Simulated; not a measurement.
# Simulated STM of Ir(111)-(√3×√3)R30°-Ce surface alloy

Aim: Tersoff-Hamann images and vacuum spectra of Ir(111)-(√3×√3)R30°-Ce surface alloy.

Method: plane-wave DFT, PBE-D3(BJ), built-in PAW, in the first sound run; inputs show where later runs differ.

## Step 1: The starting structure

The cell holds 12 atoms: 11 Ir and 1 Ce. Its edges and angles: a = 4.703 Å, b = 4.703 Å, c = 24.959 Å, α = 90.0°, β = 90.0°, γ = 60.0°. Vacuum lies along c.

## Step 2: Relaxing the slab

The structure is relaxed first, because levels and dipoles at a surface follow the positions of the outer atoms.

Contents of input.yaml:

```yaml
crystal:
  lattice:
    - [4.7030203061, 0.0, 0.0]
    - [2.3515101531, 4.0729350596, 0.0]
    - [0.0, 0.0, 24.9590751011]
  atoms:
    - { symbol: Ir, position: [0.0, 0.0, 0.3405574912] }
    - { symbol: Ir, position: [0.33333333, 0.33333333, 0.3405574912] }
    - { symbol: Ir, position: [0.66666667, 0.66666667, 0.3405574912] }
    - { symbol: Ir, position: [0.0, 0.66666667, 0.4293839011] }
    - { symbol: Ir, position: [0.33333333, 0.0, 0.4293839011] }
    - { symbol: Ir, position: [0.66666667, 0.33333333, 0.4293839011] }
    - { symbol: Ir, position: [0.0, 0.33333333, 0.5182103109] }
    - { symbol: Ir, position: [0.33333333, 0.66666667, 0.5182103109] }
    - { symbol: Ir, position: [0.66666667, 0.0, 0.5182103109] }
    - { symbol: Ir, position: [0.0, 0.0, 0.6070367207] }
    - { symbol: Ir, position: [0.33333333, 0.33333333, 0.6070367207] }
    - { symbol: Ce, position: [0.66666667, 0.66666667, 0.6594425088] }
kpoints:
  mp_grid: { grid: [7, 7, 1] }
hamiltonian:
  xc: pbe
  dispersion: d3bj
scf:
  occupations: { method: fermi_dirac, width: 0.1 }
  convergence: { dr2_threshold: 1.0e-08 }
efield:
  axis: 3
  dipole_correction: true
  ramp_position: 0.97
  ramp_width: 0.06
relax:
  f_tol: 0.015
  max_steps: 90
  constraints: [{ sites: [0, 1, 2, 3, 4, 5] }]
output:
  write_potential: true
  write_density: true
  volumetric_format: npy
```

On the command line:

```bash
$ dft run input.yaml --threads 4 --pin off --max-ram 6144MiB --backend cpu --events-out ev --progress --plain --runs-dir out
```

Numbers of over 12 decimals in the logs are rounded to 6 here.

Output:

```text
Engine: dft, x86_64-unknown-linux-gnu
Pseudopotentials: kind: paw
Pseudopotential: Ir, paw, valence charge 17, recommended cutoff 420 eV (normal), Ir.paw
Pseudopotential: Ce, paw, valence charge 12, recommended cutoff 420 eV (normal), Ce.paw
Functional definition: PBE
  parameter kappa = 0.804
  parameter beta = 0.066725
  exchange = pbe_x(kappa = kappa, mu = beta*pi^2/3)
  correlation = pbe_c(beta = beta)
Crystal: 12 atoms, lattice volume = 478.093 Å³
Basis set: ecut = 420 eV, 9317 PW (Γ), exchange–correlation on 64×64×360 points (8 copies of the dense FFT grid, shifted against one another)
Bands: 120, of which v1, the nominal top of the filled ones, is band 100 counted from 1 (99 counted from 0)
Symmetry: 6 space group operations
Space group: P31m (ITA 157), of the structure as read, at distance tolerance 7.8e-5 Å
k-points: 8 of 49 (time reversal used)
Non-local potential: Ir, projectors of the file, l = 0: 3, l = 1: 2, l = 2: 2, l = 3: 1
Non-local potential: Ce, projectors of the file, l = 0: 3, l = 1: 2, l = 2: 2, l = 3: 3
PAW form: soft (Blöchl's): semilocal exchange-correlation on the pseudo side does not see the compensation charge
PAW one-centre angular grid: Ir, 590 points (default); XC on 64 Gauss nodes
PAW one-centre angular grid: Ce, 590 points (default); XC on 64 Gauss nodes
Initial density: superposition of atomic densities (neutral atoms: chi_scale 0, normalization atom), corrected by the library's trained network
Initial wavefunctions: pseudopotential atomic-orbital guess
Functional: x = pbe(κ = 0.804, μ = 0.219515), c = pbe(β = 0.066725)
SCF iter   1: F=—  HF=-137867.967891 eV  |F-HF|=—  |Δ(HF+E_count)|=         —  Δρ=4.44e-2  dr2=6.04e1  ethr=1.77e-3  p=0.412 e·Å  D=1.56e-1 V/Å  ΔV_dip=-3.89 eV  dr2_dipole=2.70e1  V_vac-E_F(+/−)=1.55/5.45 eV  ⟨swp⟩=8.2  Hψ=4047  notcnv=0
efield: sawtooth ramp at fractional position 0.9700 (set: `efield.ramp_position`, or a place that a band, a saddle search or an elastic batch's reference lends), width 0.0600; the density the first Hamiltonian is built on has a dipole p = 0.412 e·Å; the dipole correction subtracts the counter field D = 1.56e-1 V/Å, which shifts the + side's vacuum level by -3.89 eV against the − side's; the planar-averaged density in the ramp window peaks in size at 3.5e-5 e/Å³
preconditioner: auto → LDOS  [metal: Δε(μ)=0.011 eV  Ē_g=5.152 eV  σ=0.100 eV  W_gap=0.03  n_scr=108 (ndim 8)  ℏωp=17.7 eV  f_vac=0.554  D(μ)=24.08/eV (n_scr^D=214)  β→1.0]
SCF iter   2: F=—  HF=-137867.721353 eV  |F-HF|=—  |Δ(HF+E_count)|=   2.47e-1  Δρ=2.23e-2  dr2=6.30e0  ethr=1.77e-3  p=0.391 e·Å  D=1.48e-1 V/Å  ΔV_dip=-3.69 eV  dr2_dipole=1.87e0  V_vac-E_F(+/−)=1.82/5.51 eV  ⟨swp⟩=2.4  Hψ=1166  notcnv=0
SCF iter   3: F=—  HF=-137867.629202 eV  |F-HF|=—  |Δ(HF+E_count)|=   9.22e-2  Δρ=9.60e-3  dr2=1.74e0  ethr=1.77e-3  p=0.391 e·Å  D=1.48e-1 V/Å  ΔV_dip=-3.69 eV  dr2_dipole=6.01e-1  V_vac-E_F(+/−)=1.82/5.52 eV  ⟨swp⟩=2.0  Hψ=1017  notcnv=0
SCF iter   4: F=—  HF=-137867.625520 eV  |F-HF|=—  |Δ(HF+E_count)|=   3.68e-3  Δρ=3.83e-3  dr2=2.24e-1  ethr=8.74e-4  p=0.396 e·Å  D=1.50e-1 V/Å  ΔV_dip=-3.74 eV  dr2_dipole=6.96e-2  V_vac-E_F(+/−)=1.78/5.52 eV  ⟨swp⟩=2.0  Hψ=985  notcnv=0
SCF iter   5: F=—  HF=-137867.620393 eV  |F-HF|=—  |Δ(HF+E_count)|=   5.13e-3  Δρ=1.32e-3  dr2=2.57e-2  ethr=1.13e-4  p=0.390 e·Å  D=1.48e-1 V/Å  ΔV_dip=-3.69 eV  dr2_dipole=5.83e-3  V_vac-E_F(+/−)=1.83/5.51 eV  ⟨swp⟩=1.5  Hψ=1017  notcnv=0
SCF iter   6: F=—  HF=-137867.620897 eV  |F-HF|=—  |Δ(HF+E_count)|=   5.04e-4  Δρ=4.96e-4  dr2=7.19e-3  ethr=1.29e-5  p=0.378 e·Å  D=1.43e-1 V/Å  ΔV_dip=-3.57 eV  dr2_dipole=2.47e-3  V_vac-E_F(+/−)=1.92/5.50 eV  ⟨swp⟩=2.0  Hψ=1500  notcnv=0
SCF iter   7: F=—  HF=-137867.620819 eV  |F-HF|=—  |Δ(HF+E_count)|=   7.85e-5  Δρ=1.81e-4  dr2=1.04e-3  ethr=3.61e-6  p=0.377 e·Å  D=1.43e-1 V/Å  ΔV_dip=-3.56 eV  dr2_dipole=4.10e-4  V_vac-E_F(+/−)=1.94/5.49 eV  ⟨swp⟩=1.1  Hψ=970  notcnv=0
SCF iter   8: F=—  HF=-137867.620810 eV  |F-HF|=—  |Δ(HF+E_count)|=   8.74e-6  Δρ=7.27e-5  dr2=9.61e-5  ethr=5.20e-7  p=0.377 e·Å  D=1.43e-1 V/Å  ΔV_dip=-3.56 eV  dr2_dipole=3.04e-5  V_vac-E_F(+/−)=1.94/5.49 eV  ⟨swp⟩=1.5  Hψ=1094  notcnv=0
SCF iter   9: F=—  HF=-137867.620788 eV  |F-HF|=—  |Δ(HF+E_count)|=   2.18e-5  Δρ=2.89e-5  dr2=6.52e-6  ethr=4.83e-8  p=0.377 e·Å  D=1.43e-1 V/Å  ΔV_dip=-3.56 eV  dr2_dipole=5.03e-7  V_vac-E_F(+/−)=1.93/5.49 eV  ⟨swp⟩=1.9  Hψ=1332  notcnv=0
SCF iter  10: F=—  HF=-137867.621307 eV  |F-HF|=—  |Δ(HF+E_count)|=   5.18e-4  Δρ=1.67e-5  dr2=3.57e-6  ethr=3.27e-9  p=0.377 e·Å  D=1.43e-1 V/Å  ΔV_dip=-3.56 eV  dr2_dipole=7.03e-7  V_vac-E_F(+/−)=1.93/5.49 eV  ⟨swp⟩=2.1  Hψ=1390  notcnv=0
SCF iter  11: F=—  HF=-137867.621307 eV  |F-HF|=—  |Δ(HF+E_count)|=   1.05e-7  Δρ=4.95e-6  dr2=1.60e-7  ethr=1.80e-9  p=0.377 e·Å  D=1.43e-1 V/Å  ΔV_dip=-3.56 eV  dr2_dipole=5.86e-9  V_vac-E_F(+/−)=1.93/5.49 eV  ⟨swp⟩=1.9  Hψ=1226  notcnv=0
SCF iter  12: F=—  HF=-137867.621307 eV  |F-HF|=—  |Δ(HF+E_count)|=   1.64e-8  Δρ=8.40e-7  dr2=1.21e-8  ethr=8.05e-11  p=0.377 e·Å  D=1.43e-1 V/Å  ΔV_dip=-3.56 eV  dr2_dipole=3.35e-9  V_vac-E_F(+/−)=1.93/5.49 eV  ⟨swp⟩=2.8  Hψ=1591  notcnv=0
SCF iter  13: F=-137867.621307 eV  HF=-137867.621307 eV  |F-HF|=3.38e-9  |Δ(HF+E_count)|=   7.77e-9  Δρ=4.24e-7  dr2=3.65e-9  ethr=5.03e-12  p=0.377 e·Å  D=1.43e-1 V/Å  ΔV_dip=-3.56 eV  dr2_dipole=1.14e-9  V_vac-E_F(+/−)=1.93/5.49 eV  ⟨swp⟩=9.8  Hψ=6965  notcnv=0
SCF 1 converged in 13 iterations: F = -137867.621307 eV  dr2 = 3.65e-9
  greatest PAW one-centre occupation: 1.000 electrons in one spin orbital (limit 2), on the Ir atom at site 5 (counted from 0), in its partial waves of l = 0
relax step   1: F+E_penalty+E_count = -137867.62130653 eV  Δ(F+E_penalty+E_count) = +0.000e0 eV  max|allowed force component| = 1.421e0 eV/Å  Δτ_max = 0.0000 Å  (13 SCF iters, accepted)
Initial density: handed on by an earlier stage of this run
Initial wavefunctions: those handed on with the density
iter 1 solved again at ethr=7.12e-4 eV; its pass at ethr=3.10e-3 eV (dr2=1.42e0 eV) is discarded
SCF iter   1: F=—  HF=-137867.911163 eV  |F-HF|=—  |Δ(HF+E_count)|=         —  Δρ=9.53e-3  dr2=1.59e0  ethr=7.12e-4  p=0.377 e·Å  D=1.43e-1 V/Å  ΔV_dip=-3.56 eV  dr2_dipole=2.18e-1  V_vac-E_F(+/−)=1.97/5.53 eV  ⟨swp⟩=1.2  Hψ=3282  notcnv=0
[...]
SCF 3 converged in 10 iterations: F = -137867.958933 eV  dr2 = 3.84e-9
relax step   3: F+E_penalty+E_count = -137867.95893301 eV  Δ(F+E_penalty+E_count) = -1.090e-1 eV  max|allowed force component| = 2.905e-1 eV/Å  Δτ_max = 0.1980 Å  (10 SCF iters, accepted)
[...]
relax step   4: F+E_penalty+E_count = -137867.97108253 eV  Δ(F+E_penalty+E_count) = -1.215e-2 eV  max|allowed force component| = 3.995e-2 eV/Å  Δτ_max = 0.0945 Å  (10 SCF iters, accepted)
SCF iter   1: F=—  HF=-137867.971154 eV  |F-HF|=—  |Δ(HF+E_count)|=         —  Δρ=4.64e-4  dr2=6.30e-3  ethr=1.76e-5  p=0.312 e·Å  D=1.18e-1 V/Å  ΔV_dip=-2.95 eV  dr2_dipole=1.76e-3  V_vac-E_F(+/−)=2.55/5.50 eV  ⟨swp⟩=2.1  Hψ=1677  notcnv=0
efield: sawtooth ramp at fractional position 0.9700 (set: `efield.ramp_position`, or a place that a band, a saddle search or an elastic batch's reference lends), width 0.0600; the density the first Hamiltonian is built on has a dipole p = 0.312 e·Å; the dipole correction subtracts the counter field D = 1.18e-1 V/Å, which shifts the + side's vacuum level by -2.95 eV against the − side's; the planar-averaged density in the ramp window peaks in size at 3.0e-6 e/Å³
preconditioner: auto → LDOS  [metal: Δε(μ)=0.025 eV  Ē_g=5.486 eV  σ=0.100 eV  W_gap=0.06  n_scr=108 (ndim 8)  ℏωp=17.7 eV  f_vac=0.567  D(μ)=14.82/eV (n_scr^D=108)  β→1.0]
SCF iter   2: F=—  HF=-137867.971062 eV  |F-HF|=—  |Δ(HF+E_count)|=   9.19e-5  Δρ=3.37e-4  dr2=1.41e-3  ethr=3.16e-6  p=0.313 e·Å  D=1.19e-1 V/Å  ΔV_dip=-2.96 eV  dr2_dipole=4.01e-7  V_vac-E_F(+/−)=2.54/5.50 eV  ⟨swp⟩=2.1  Hψ=1460  notcnv=0
SCF iter   3: F=—  HF=-137867.970913 eV  |F-HF|=—  |Δ(HF+E_count)|=   1.49e-4  Δρ=9.14e-5  dr2=1.71e-4  ethr=7.08e-7  p=0.314 e·Å  D=1.19e-1 V/Å  ΔV_dip=-2.97 eV  dr2_dipole=4.52e-6  V_vac-E_F(+/−)=2.53/5.50 eV  ⟨swp⟩=2.0  Hψ=1444  notcnv=0
SCF iter   4: F=—  HF=-137867.970890 eV  |F-HF|=—  |Δ(HF+E_count)|=   2.28e-5  Δρ=1.89e-5  dr2=7.47e-6  ethr=8.60e-8  p=0.314 e·Å  D=1.19e-1 V/Å  ΔV_dip=-2.97 eV  dr2_dipole=1.73e-6  V_vac-E_F(+/−)=2.53/5.50 eV  ⟨swp⟩=3.0  Hψ=1634  notcnv=0
SCF iter   5: F=—  HF=-137867.971427 eV  |F-HF|=—  |Δ(HF+E_count)|=   5.37e-4  Δρ=7.59e-6  dr2=3.42e-7  ethr=3.75e-9  p=0.314 e·Å  D=1.19e-1 V/Å  ΔV_dip=-2.97 eV  dr2_dipole=4.51e-8  V_vac-E_F(+/−)=2.53/5.50 eV  ⟨swp⟩=2.2  Hψ=1538  notcnv=0
SCF iter   6: F=—  HF=-137867.971428 eV  |F-HF|=—  |Δ(HF+E_count)|=   3.85e-7  Δρ=2.95e-6  dr2=7.78e-8  ethr=1.72e-10  p=0.314 e·Å  D=1.19e-1 V/Å  ΔV_dip=-2.97 eV  dr2_dipole=4.26e-9  V_vac-E_F(+/−)=2.53/5.50 eV  ⟨swp⟩=3.0  Hψ=1816  notcnv=0
SCF iter   7: F=—  HF=-137867.971428 eV  |F-HF|=—  |Δ(HF+E_count)|=   7.41e-8  Δρ=9.86e-7  dr2=1.64e-8  ethr=3.91e-11  p=0.314 e·Å  D=1.19e-1 V/Å  ΔV_dip=-2.97 eV  dr2_dipole=5.53e-9  V_vac-E_F(+/−)=2.53/5.50 eV  ⟨swp⟩=2.1  Hψ=1524  notcnv=0
SCF iter   8: F=-137867.971428 eV  HF=-137867.971428 eV  |F-HF|=1.75e-10  |Δ(HF+E_count)|=   7.45e-9  Δρ=3.39e-7  dr2=1.47e-9  ethr=5.03e-12  p=0.314 e·Å  D=1.19e-1 V/Å  ΔV_dip=-2.97 eV  dr2_dipole=7.38e-11  V_vac-E_F(+/−)=2.53/5.50 eV  ⟨swp⟩=10.1  Hψ=6939  notcnv=0
SCF 5 converged in 8 iterations: F = -137867.971428 eV  dr2 = 1.47e-9
  greatest PAW one-centre occupation: 1.000 electrons in one spin orbital (limit 2), on the Ir atom at site 3 (counted from 0), in its partial waves of l = 0
relax step   5: F+E_penalty+E_count = -137867.97142763 eV  Δ(F+E_penalty+E_count) = -3.451e-4 eV  max|allowed force component| = 2.646e-3 eV/Å  Δτ_max = 0.0106 Å  (8 SCF iters, accepted)
NSCF: frozen V_eff on 8 k-points
the band table was solved once a step of the walk had ended and its energy, with any forces and stress, was formed, with the checks that follow a solve (4116 applications of the Hamiltonian). They found nothing against the state; the energy, forces and stress were not computed again (output.eigenvalues in the input reference)
WARN: The output density's exchange-correlation potential varies sharply where the density is thin. Do not read a vacuum level from v_tot or v_xc, or from such a field of the output density. On a cell that repeats whose density bears no net charge and no dipole along the vacuum's axis use v_es (v_loc + v_h of the components); under efield.dipole_correction with no amplitude use v_es + v_field, which holds any externa [...]
SCF converged after 8 iterations
Free energy (F): -137867.971428 eV
Harris-Foulkes:  -137867.971428 eV  (|F-HF|=1.75e-10)
Internal energy: -137867.481900 eV  (E = F + TS)
E sigma→0 (E₀):  -137867.726664 eV
Entropy (-TS):   -0.489528 eV (-40.794 meV/atom)
Fermi energy:    6.772847 eV
Dipole field:    D = 0.118959 V/Å  (p = 0.314304 e·Å, saw-weighted, corrected)
Work function:   Φ+ = 2.5312 eV   Φ− = 5.5003 eV
Levels:          The Fermi level and band energies are counted from a zero that moves with the ramp; work functions are not
--- Per-component energies (eV) ---
  E_band       = -4486.120863
  E_kinetic    = 7220.353268
  E_local      = -338889.467604  (includes V_loc(G=0)·N_el)
  E_nonlocal   = 759.620888
  E_hartree    = 166232.848454
  E_xc         = -3166.689815
  E_vxc        = -3542.862717  (∫ρ·V_xc dr)
  E_paw        = -106936.093772  (= ΣΔE_a)
  E_vpaw       = -2516.102309  (= ΣTr[D̂ρ^β])
  E_aug_tail   = 0.000609  (compensation charges beyond the density's cutoff)
  E_efield     = 0.018695  (sawtooth field / dipole correction)
  E_vefield    = 16.632010  (∫n·V_field dr)
  E_ewald      = 136918.409981
  E_disp       = -6.482603  (pairwise vdW)
  E_smearing   = -0.489528  (= −TS)
  E_closure    = -0.000000  (closes the sum)
  Σ components = -137867.971428   (vs F -137867.971428, Δ=0.00e0)
--- Forces (eV/Å), atoms counted from 1 ---
  atom   1  Ir     0.00000000    -0.00000000     0.22700649
  atom   2  Ir     0.00000000    -0.00000000     0.22700649
  atom   3  Ir     0.00000000    -0.00000000     0.51534692
  atom   4  Ir     0.04697516    -0.00000000    -0.32363412
  atom   5  Ir    -0.02348758     0.04068168    -0.32363412
  atom   6  Ir    -0.02348758    -0.04068168    -0.32363412
  atom   7  Ir    -0.00046753     0.00080979    -0.00010376
  atom   8  Ir     0.00093507    -0.00000000    -0.00010376
  atom   9  Ir    -0.00046753    -0.00080979    -0.00010376
  atom  10  Ir    -0.00000000    -0.00000000     0.00226575
  atom  11  Ir     0.00000000     0.00000000     0.00226575
  atom  12  Ce     0.00000000    -0.00000000    -0.00264580
  max |Σ_I F_I| component: 3.20e-5 eV/Å
--- Band table (eV; the first three rows and the last of 8) ---
  k-point 0: bands = [... 96 lower, 6.3603, 6.3603, 6.6405, 6.7229, 6.8469, 6.9783, 6.9783, 7.1428, ... 16 higher]
  k-point 1: bands = [... 96 lower, 6.0401, 6.3119, 6.5177, 6.6307, 6.8000, 6.9793, 7.1096, 7.1408, ... 16 higher]
  k-point 2: bands = [... 96 lower, 6.1582, 6.4494, 6.6466, 6.7733, 6.8518, 7.0841, 7.2127, 7.2516, ... 16 higher]
  k-point 7: bands = [... 96 lower, 6.4012, 6.4986, 6.5349, 6.7075, 6.7484, 7.0735, 7.1262, 7.2363, ... 16 higher]
--- Relaxed structure (5 steps of the walk, 5 accepted, 0 SCFs on fresh bases) ---
  F+E_penalty+E_count = -137867.97142763 eV   max|allowed force component| = 2.646e-3 eV/Å
  atoms:
    - { symbol: Ir, position: [0.0, 0.0, 0.3405574912] }
    - { symbol: Ir, position: [0.333333, 0.333333, 0.3405574912] }
    - { symbol: Ir, position: [0.666667, 0.666667, 0.3405574912] }
    - { symbol: Ir, position: [1.6666666935449825e-9, 0.666667, 0.429384] }
    - { symbol: Ir, position: [0.333333, 1.6666666750412651e-9, 0.429384] }
    - { symbol: Ir, position: [0.666667, 0.333333, 0.429384] }
    - { symbol: Ir, position: [-0.00480454, 0.338138, 0.517802] }
    - { symbol: Ir, position: [0.338138, 0.666667, 0.517802] }
    - { symbol: Ir, position: [0.666667, -0.00480454, 0.517802] }
    - { symbol: Ir, position: [0, 0, 0.604470] }
    - { symbol: Ir, position: [0.333333, 0.333333, 0.604470] }
    - { symbol: Ce, position: [0.666667, 0.666667, 0.640337] }
```

Wall time 54 s (4 threads of Intel Xeon Platinum 8375C at 2.90GHz (Ice Lake), shared host); peak memory 1.6 GiB; 3.3 min of CPU time.

This run has no spin polarisation, although Ce can carry a moment.

Step by step:

| step | energy less that of the first step (eV) | largest force component (eV/Å) |
| --- | --- | --- |
| 1 | 0.0000 | 1.4209 |
| 2 | -0.2286 | 0.7837 |
| 3 | -0.3376 | 0.2905 |
| 4 | -0.3498 | 0.0399 |
| 5 | -0.3501 | 0.0026 |

Forces are held to the 6 operations that the run works with; a distortion that breaks them can't arise in this run.

The atoms that moved most (Å):

| atom | dx | dy | dz | length |
| --- | --- | --- | --- | --- |
| Ce12 | 0.000 | 0.000 | -0.477 | 0.477 |
| Ir11 | 0.000 | 0.000 | -0.064 | 0.064 |
| Ir10 | 0.000 | 0.000 | -0.064 | 0.064 |
| Ir9 | -0.011 | -0.020 | -0.010 | 0.025 |
| Ir8 | 0.023 | 0.000 | -0.010 | 0.025 |
| Ir7 | -0.011 | 0.020 | -0.010 | 0.025 |

Numbers from this step:

| Quantity | Value |
| --- | --- |
| energy at zero smearing | -137867.7267 eV |
| work function, upper face | 2.531 eV |
| work function, lower face | 5.500 eV |
| dipole along the normal | 0.3143 e·Å |
| step between the vacuum levels | -2.969 eV |

The relaxation took 5 steps and lowered the energy by 0.35 eV; the largest force on the free atoms ends at 0.0026 eV/Å.

The work function of the upper face is 2.53 eV.

(Part 1 of 3 ends here.)

[Logs are printed without paths, hosts, clocks, repeated set-up lines and the standing remarks that a program may print on its own settings, such as how far it seeks lower states.]

[Hosts, paths, dates, database ids (printed as entryN), source tags and the programs' standing remarks are cut or masked in the printed files.]
